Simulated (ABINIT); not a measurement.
Computed results, one entry a study.

```
In2S (Fm-3m): zone-centre phonons
1.0
     0.00000    3.41706    3.41706
     3.41706    0.00000    3.41706
     3.41706    3.41706    0.00000
S In
1 2
Direct
  0.00000 0.00000 0.00000
  0.25000 0.25000 0.25000
  0.75000 0.75000 0.75000
# method: DFT LDA, scalar-relativistic, plane waves, HGH norm-conserving pseudopotentials
# program: ABINIT 10.8.3
# settings of one run: cutoff 24 Ha, 6×6×6 k-mesh, nonlocal form Legendre, Gaussian occupations, smearing width 0.01 Ha, q point (0, 0, 0), tolvrs 1.00e-10
# notes: The structure was built from a prototype and need not be the compound’s stable phase. The program’s warnings: Pseudopotential file pspxc: 1, not equal TO input ixc: 7 
. The HGH files keep few electrons and have no core correction, which is cheap but rough for In. In a metal the frequencies hang on the k mesh and the smearing, most of all near Kohn anomalies.
# space group after relaxation: Fm-3m
# volume per atom: 26.6 Å³
# highest optical zone-centre mode (no LO-TO term): 115.0 cm⁻¹
# lowest optical zone-centre mode: 84.3 cm⁻¹
# imaginary optical modes at the zone centre (no q mesh in this session): none
```

```
SiTe2 (Fm-3m): zone-centre phonons
1.0
     0.00000    3.40683    3.40683
     3.40683    0.00000    3.40683
     3.40683    3.40683    0.00000
Si Te
1 2
Direct
  0.00000 0.00000 0.00000
  0.25000 0.25000 0.25000
  0.75000 0.75000 0.75000
# method: DFT LDA, scalar-relativistic, plane waves, HGH norm-conserving pseudopotentials
# program: ABINIT 10.8.3
# settings of one run: cutoff 20 Ha, 6×6×6 k-mesh, nonlocal form Legendre, methfessel-paxton occupations, smearing width 0.01 Ha, q point (0, 0, 0), tolvrs 1.00e-10
# notes: The structure was built from a prototype and need not be the compound’s stable phase. The program’s warnings: Pseudopotential file pspxc: 1, not equal TO input ixc: 7 
. Spin-orbit coupling is left out, which can matter for the heavy elements here. In a metal the frequencies hang on the k mesh and the smearing, most of all near Kohn anomalies.
# space group after relaxation: Fm-3m
# volume per atom: 26.4 Å³
# highest optical zone-centre mode (no LO-TO term): 104.7 cm⁻¹
# lowest optical zone-centre mode: 101 cm⁻¹
# imaginary optical modes at the zone centre (no q mesh in this session): none
```

Wall times in the study that this comes from, which may hold more runs than are used here (ABINIT, LDA, 3 atoms), on shared hosts:

| run | formula | k-mesh | cutoff | hardware | runs | wall time |
| --- | --- | --- | --- | --- | --- | --- |
| single point | SiTe2 | 6×6×6 | 20 Ha | 2 MPI ranks of AMD EPYC (Zen 3) | 2 | 20 to 26 s each |
| relax cell and atoms | SiTe2 | 4×4×4 | 21 Ha | 2 MPI ranks of AMD EPYC (Zen 3) | 2 | 19 to 54 s each |
| relax cell and atoms | SiTe2 | 6×6×6 | 26 Ha | 2 MPI ranks of AMD EPYC (Zen 3) | 1 | 1.9 min |
| zone-centre linear response | SiTe2 | 6×6×6 | 20 Ha | 2 MPI ranks of AMD EPYC (Zen 3) | 1 | 2.9 min |
| zone-centre analysis | SiTe2 | 6×6×6 | 20 Ha | 1 thread of AMD EPYC (Zen 3) | 1 | 1.1 s |
| single point | In2S | 4×4×4 | 24 Ha | 2 MPI ranks of AMD EPYC (Zen 3) | 1 | 16 s |
| relax cell and atoms | In2S | 4×4×4 | 25 Ha | 2 MPI ranks of AMD EPYC (Zen 3) | 1 | 67 s |
| relax cell and atoms | In2S | 6×6×6 | 31 Ha | 2 MPI ranks of AMD EPYC (Zen 3) | 1 | 2.7 min |
| single point | In2S | 6×6×6 | 24 Ha | 2 MPI ranks of AMD EPYC (Zen 3) | 1 | 36 s |
| zone-centre linear response | In2S | 6×6×6 | 24 Ha | 2 MPI ranks of AMD EPYC (Zen 3) | 1 | 3.7 min |
| zone-centre analysis | In2S | 6×6×6 | 24 Ha | 1 thread of AMD EPYC (Zen 3) | 2 | 0.96 to 0.98 s each |

Each time is that of one step. Some steps read the files of earlier runs, which need not all be listed here.

[Host names and launcher messages were left out of these logs when they were recorded.]

[Logs are printed without paths, hosts, clocks, repeated set-up lines and the standing remarks that a program may print on its own settings, such as how far it seeks lower states.]

[Hosts, paths, dates, database ids (printed as entryN), source tags and the programs' standing remarks are cut or masked in the printed files.]
